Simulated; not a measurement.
# TbTl (Pm-3m): from the cell to its phonons

The cell of TbTl (Pm-3m) is at rest. What are its phonons? After the zone centre comes a 4×4×4 q mesh on a 12×12×12 k mesh.

Calculated with an electronic-structure code; DFT PBEsol, scalar-relativistic, plane waves, PAW.

In doubt: a part-filled 4f shell, where there is one, can sit in one of many states, so energies may not be the lowest and differences between runs may mislead; derivatives with an open 4f shell can jump between states, which bears on forces and vibrations.

## 1. The structure

The structure is cubic, space group Pm-3m (No. 221). Conventional cell: a = 3.761 Å, b = 3.761 Å, c = 3.761 Å, α = 90.00°, β = 90.00°, γ = 90.00°. Nearest to Tb lie 8 Tl at 3.26 Å. Nearest to Tl lie 8 Tb at 3.26 Å. Farther neighbours are not listed.

## 2. Linear response at the zone centre

The cell comes from relaxations at this level that are not shown. The zone centre comes first: it holds the modes that light can see, as far as symmetry allows. No field response is asked, since the mesh shows no gap.

File input.yaml:

```yaml
crystal:
  lattice:
    - [3.7605563984, 0.0, 0.0]
    - [0.0, 3.7605563984, 0.0]
    - [0.0, 0.0, 3.7605563984]
  atoms:
    - { symbol: Tb, position: [0.0, 0.0, 0.0], spin: 6.49 }
    - { symbol: Tl, position: [0.5, 0.5, 0.5] }
kpoints:
  mp_grid: { grid: [12, 12, 12] }
hamiltonian:
  xc: pbesol
scf:
  occupations: { method: gaussian, width: 0.15 }
output:
  eigenvalues: true
  populations: true
magnetization:
  spin_polarized: true
phonons:
  method: dfpt
```

Started as:

```bash
dft run input.yaml --threads 8 --pin off --max-ram 14336MiB --backend cpu --events-out ev --progress --plain --runs-dir out
```

Numbers of over 12 decimals in the logs are rounded to 6 here.

The program printed:

```text
Warning: where an SCF of this run starts from atoms to list the orders of its open shells, Tb (site 0, from 0) starts with 5.55 μB on its 4f shell and 0.55 μB on its 5d shell, in the place of the 6.49 μB that the deck gives it: its open shells can hold no more by Hund's first rule. To start from spheres of the given moment, type scf.initial_density.shell_occupations: []
Tb: projections on atomic orbitals take those of the free atom [Kr 4d10] 4f9 5s2 5p6 5d0 6s2, of charge +0.00 (hamiltonian.pseudopotentials.projection_atoms); the dataset's partial waves leave at most 4.5e-4 of an orbital's norm unspanned inside its sphere
Engine: dft, aarch64-unknown-linux-gnu
Pseudopotentials: kind: paw
Pseudopotential: Tb, paw, valence charge 19, recommended cutoff 420 eV (normal), Tb.paw
Pseudopotential: Tl, paw, valence charge 13, recommended cutoff 420 eV (normal), Tl.paw
Functional definition: PBEsol
  exchange = pbesol_x
  correlation = pbesol_c
Crystal: 2 atoms, lattice volume = 53.181 Å³
Basis set: ecut = 420 eV, 1021 PW (Γ), exchange–correlation on 54×54×54 points (8 copies of the dense FFT grid, shifted against one another)
Bands: 24, of which v1, the nominal top of the filled ones, is band 16 counted from 1 (15 counted from 0)
Symmetry: 48 space group operations
Space group: Pm-3m (ITA 221), of the structure as read, at distance tolerance 3.8e-5 Å
Magnetic group: BNS 221.92 (UNI 1594), of the structure as read, at distance tolerance 3.8e-5 Å
k-points: 84 of 1728
Non-local potential: Tb, projectors of the file, l = 0: 3, l = 1: 2, l = 2: 2, l = 3: 3
Non-local potential: Tl, projectors of the file, l = 0: 2, l = 1: 2, l = 2: 2, l = 3: 1
PAW form: soft (Blöchl's): semilocal exchange-correlation on the pseudo side does not see the compensation charge
PAW frozen core: Tb, regenerated for the run's functional, and the local potential with it (the file was generated under x = pbe(κ = 0.804, μ = 0.219515), c = pbe(β = 0.066725))
PAW frozen core: Tl, regenerated for the run's functional, and the local potential with it (the file was generated under x = pbe(κ = 0.804, μ = 0.219515), c = pbe(β = 0.066725))
PAW one-centre angular grid: Tb, 590 points (default); XC on 64 Gauss nodes
PAW one-centre angular grid: Tl, 590 points (default); XC on 64 Gauss nodes
Initial density: superposition of atomic densities (chi_scale 0.1, normalization cell)
Starting moments: Σ|m| = 6.49 μB on 1 of 2 sites
Initial wavefunctions: pseudopotential atomic-orbital guess
Functional: x = pbesol(κ = 0.804, μ = 0.123457), c = pbesol(β = 0.046)
SCF 1 converged in 12 iterations: F = -21133.710958 eV  dr2 = 3.62e-8
  greatest PAW one-centre occupation: 0.995 electrons in one spin orbital (limit 2), on the Tb atom at site 0 (counted from 0), in its partial waves of l = 0
Symmetry: 12 space group operations
k-points: 189 of 1728
Initial density: read from a saved state, or passed on in memory by an earlier SCF of this step, an earlier step, the calling program or the single point that the run made first
Starting moments: Σ|m| = 6.49 μB on 1 of 2 sites; this step starts from the density that it was given
Initial wavefunctions: those read from a saved state, or passed on in memory by an earlier step or the calling program
SCF 2 converged in 6 iterations: F = -21133.711598 eV  dr2 = 2.92e-8
Symmetry: 16 space group operations
k-points: 196 of 1728
SCF 3 converged in 6 iterations: F = -21133.711678 eV  dr2 = 2.88e-8
a single point of the input's cell can leave the moments in the input for a lower state (scf.lower_state_search): this run first made a single point of its cell. This run's own SCFs start from the density of the state that the single point found, with the moments in the input. The single point stayed on the moments in the input.
k-points: 196 of 1728 (irreducible under 8 space group operations, time reversal used)
Stability of the state it starts from, as read at its close in the collinear treatment: not read negative (Ritz values of 1 − χ₀K, real part plus size of imaginary part, from 0.40 to 0.45, by its mixing steps under the symmetry group of the SCF that read it); its run was given moments
iter 1 solved again at ethr=8.73e-10 eV; its pass at ethr=3.10e-3 eV (dr2=2.79e-7 eV) is discarded
SCF iter   1: F=—  HF=-21133.710958 eV  |F-HF|=—  |Δ(HF+E_count)|=         —  Δρ=7.75e-7 (↑7.19e-7 ↓7.75e-7)  dr2=8.04e-10  dr2_m=6.26e-11  M=6.028 μB ∫|m|=6.081 μB  β_m=0.65  ethr=8.73e-10  ⟨swp⟩=4.4  Hψ=83137  notcnv=0
preconditioner: auto → Kerker (q_TF=auto, 2.507 Å⁻¹)  [metal: Δε(μ)=0.003 eV  Ē_g=12.012 eV  σ=0.150 eV  W_gap=0.01  n_scr=18 (ndim 8)  ℏωp=27.9 eV  f_vac=0.000  D(μ)=8.97/eV (n_scr^D=146)]
spin=Collinear: Kerker preconditioning applied to the charge; magnetization (m = ρ↑ − ρ↓) channel mixes plain (no charge-response kernel on spin).
SCF iter   2: F=—  HF=-21133.710958 eV  |F-HF|=—  |Δ(HF+E_count)|=   4.74e-8  Δρ=4.62e-7 (↑4.62e-7 ↓2.60e-7)  dr2=1.70e-10  dr2_m=2.31e-11  M=6.028 μB ∫|m|=6.081 μB  β_m=0.42  ethr=2.51e-12  ⟨swp⟩=2.3  Hψ=16657  notcnv=0
SCF iter   3: F=—  HF=-21133.710958 eV  |F-HF|=—  |Δ(HF+E_count)|=  1.02e-10  Δρ=3.29e-7 (↑3.29e-7 ↓3.15e-7)  dr2=1.33e-10  dr2_m=1.83e-11  M=6.028 μB ∫|m|=6.081 μB  β_m=0.65  ethr=1.00e-12  ⟨swp⟩=2.1  Hψ=12220  notcnv=0
SCF iter   4: F=—  HF=-21133.710958 eV  |F-HF|=—  |Δ(HF+E_count)|=  8.00e-11  Δρ=1.11e-7 (↑9.50e-8 ↓1.11e-7)  dr2=1.24e-11  dr2_m=2.49e-12  M=6.028 μB ∫|m|=6.081 μB  β_m=0.78  ethr=1.00e-12  ⟨swp⟩=2.3  Hψ=15679  notcnv=0
SCF iter   5: F=—  HF=-21133.710958 eV  |F-HF|=—  |Δ(HF+E_count)|=  1.09e-11  Δρ=3.62e-8 (↑1.88e-8 ↓3.62e-8)  dr2=4.09e-13  dr2_m=2.85e-13  M=6.028 μB ∫|m|=6.081 μB  β_m=0.89  ethr=1.00e-12  ⟨swp⟩=1.0  Hψ=9408  notcnv=0
SCF iter   6: F=—  HF=-21133.710958 eV  |F-HF|=—  |Δ(HF+E_count)|=  1.09e-11  Δρ=1.84e-8 (↑5.19e-9 ↓1.84e-8)  dr2=2.56e-13  dr2_m=4.11e-14  M=6.028 μB ∫|m|=6.081 μB  β_m=0.94  ethr=1.00e-12  ⟨swp⟩=1.0  Hψ=9408  notcnv=0
SCF iter   7: F=-21133.710958 eV  HF=-21133.710958 eV  |F-HF|=0.00e0  |Δ(HF+E_count)|=  7.28e-12  Δρ=1.79e-8 (↑1.92e-9 ↓1.79e-8)  dr2=1.57e-13  dr2_m=3.43e-14  M=6.028 μB ∫|m|=6.081 μB  ethr=1.00e-12  ⟨swp⟩=4.2  Hψ=37643  notcnv=0
SCF 4 converged in 7 iterations: F = -21133.710958 eV  dr2 = 1.57e-13
DFPT response loops at Γ: preconditioner auto → Kerker (q_TF=auto, 2.507 Å⁻¹) (partly filled bands, converged f_vac=0.000); β = 1.00, the filter's whole step (`scf.mixing.beta` (0.30) is not read by the response loops under this deck's `scf.mixing.preconditioner`; to damp them name `kerker` or `kerker_dos`, under which they read `scf.mixing.beta`, and type it under 1.00, their step now; both keys bind the ground state too); Broyden in place of MSR1
SCF converged after 7 iterations
Magnetization: 6.0282 μB (19.0141 up, 12.9859 down)
Absolute magnetization: 6.0814 μB (∫|ρ↑−ρ↓|, with the PAW one-centre terms)
Spin contamination: 0.0605 ħ² per cell (⟨S²⟩ above its minimum at these occupations)
Per-site moments (μB) at R_I (Å): [(5.897784, 1.343404), (-0.019205, 1.343404)]
Free energy (F): -21133.710958 eV
Harris-Foulkes:  -21133.710958 eV  (|F-HF|=0.00e0)
Internal energy: -21133.610032 eV  (E = F + TS)
E sigma→0 (E₀):  -21133.660495 eV
Entropy (-TS):   -0.100926 eV (-50.463 meV/atom)
Fermi energy:    13.371216 eV
--- Per-component energies (eV) ---
  E_band       = 44.009795
  E_kinetic    = 687.786742
  E_local      = -3529.730860  (includes V_loc(G=0)·N_el)
  E_nonlocal   = 990.258381
  E_hartree    = 1403.205128
  E_xc         = -416.382295
  E_vxc        = -346.716821  (∫ρ·V_xc dr)
  E_paw        = -16631.998998  (= ΣΔE_a)
  E_vpaw       = -563.997904  (= ΣTr[D̂ρ^β])
  E_aug_tail   = 0.000029  (compensation charges beyond the density's cutoff)
  E_ewald      = -3637.524560
  E_core_change = 0.776401  (= ΣΔE_core)
  E_smearing   = -0.100926  (= −TS)
  E_closure    = 0.000000  (closes the sum)
  Σ components = -21133.710958   (vs F -21133.710958, Δ=0.00e0)
--- Band table (eV; the first three rows and the last of 392) ---
  k-point 0 ↑: bands = [... 12 lower, 9.1730, 9.2286, 9.2286, 9.2286, 9.8977, 13.1040, 13.1040, 16.7650, ... 4 higher]
  k-point 1 ↑: bands = [... 12 lower, 9.1748, 9.2238, 9.2312, 9.2312, 9.8982, 13.0328, 13.1124, 16.1782, ... 4 higher]
  k-point 2 ↑: bands = [... 12 lower, 9.1796, 9.2114, 9.2387, 9.2387, 9.8995, 12.6080, 13.1355, 15.4721, ... 4 higher]
  k-point 195 ↓: bands = [... 12 lower, 11.0538, 13.4854, 13.4854, 13.4854, 13.5326, 13.9001, 13.9001, 13.9001, ... 4 higher]
--- Phonons (Γ-DFPT): 2 representative perturbations + reference, on 196 of 1728 k-points (Σ response iterations 6) ---
  k mesh reduced under 8 symmetry operations, with k and −k counted as one. Each operation leaves every solved perturbation unchanged. A smaller set is not used because it would not reduce the number of displacements times k-points to solve
  ASR residual: 1.580e-5 → 0.000e0 eV/Å²; symmetrization residual: 1.730e-5 eV/Å²
  ASR residual per site (eV/Å²): 1.58e-5 1.12e-5
  Γ frequencies (cm⁻¹): 0.00 0.00 0.00 88.30 88.30 88.30
  non-analytic LO–TO correction: not included (Born effective charges unavailable; polar crystals: no LO–TO splitting at Γ)
--- Löwdin populations: 2 sites ---
  site symbol       q [e]    m [muB]
     0     Tb     18.8838     6.0174
     1     Tl     13.0675    -0.0140
  spilling = 0.001523 (of n_electrons = 32.000000)
```

It took 49 s on 8 threads of Arm Neoverse V2, shared host; peak memory 1.7 GiB; 6 min of CPU time.

Numbers from this step:

| Quantity | Value |
| --- | --- |
| magnetization | 6.028 μB |
| absolute magnetization | 6.081 μB |
| site moments | 5.898, -0.01921 μB |
| volume per atom | 26.59 Å³ |
| gap on the k-mesh | 0 eV |
| sum-rule residual before enforcement | 1.58e-5 eV/Å² |
| point group | m-3m |
| highest optical mode at the zone centre (no LO-TO term) | 88.3 cm⁻¹ |
| lowest optical zone-centre mode | 88.3 cm⁻¹ |

Patterns of degenerate modes are one choice out of their space. Modes at Γ, with each element's share of the kinetic energy:

```csv
mode,frequency (cm⁻¹),symmetry,Tb %,Tl %
1,0.0,acoustic,44,56
2,0.0,acoustic,44,56
3,0.0,acoustic,44,56
4,88.3,T1u,56,44
5,88.3,T1u,56,44
6,88.3,T1u,56,44
```

Displacements in mode 4 (88.3 cm⁻¹), the largest set to 1:
```
Tb1  0.00  1.00  0.00
Tl2  0.00 -0.78  0.00
```

Before it was imposed, the acoustic sum rule was missed by 1.6e-5 eV/Å². Small misses are needed for a sound result but don't prove that mesh and cutoff are converged. The lowest optical mode is real, 88.3 cm⁻¹.

(Part 1 of 2 ends here.)

[Logs are printed without paths, hosts, clocks, repeated set-up lines and the standing remarks that a program may print on its own settings, such as how far it seeks lower states.]

[Hosts, paths, dates, database ids (printed as entryN), source tags and the programs' standing remarks are cut or masked in the printed files.]
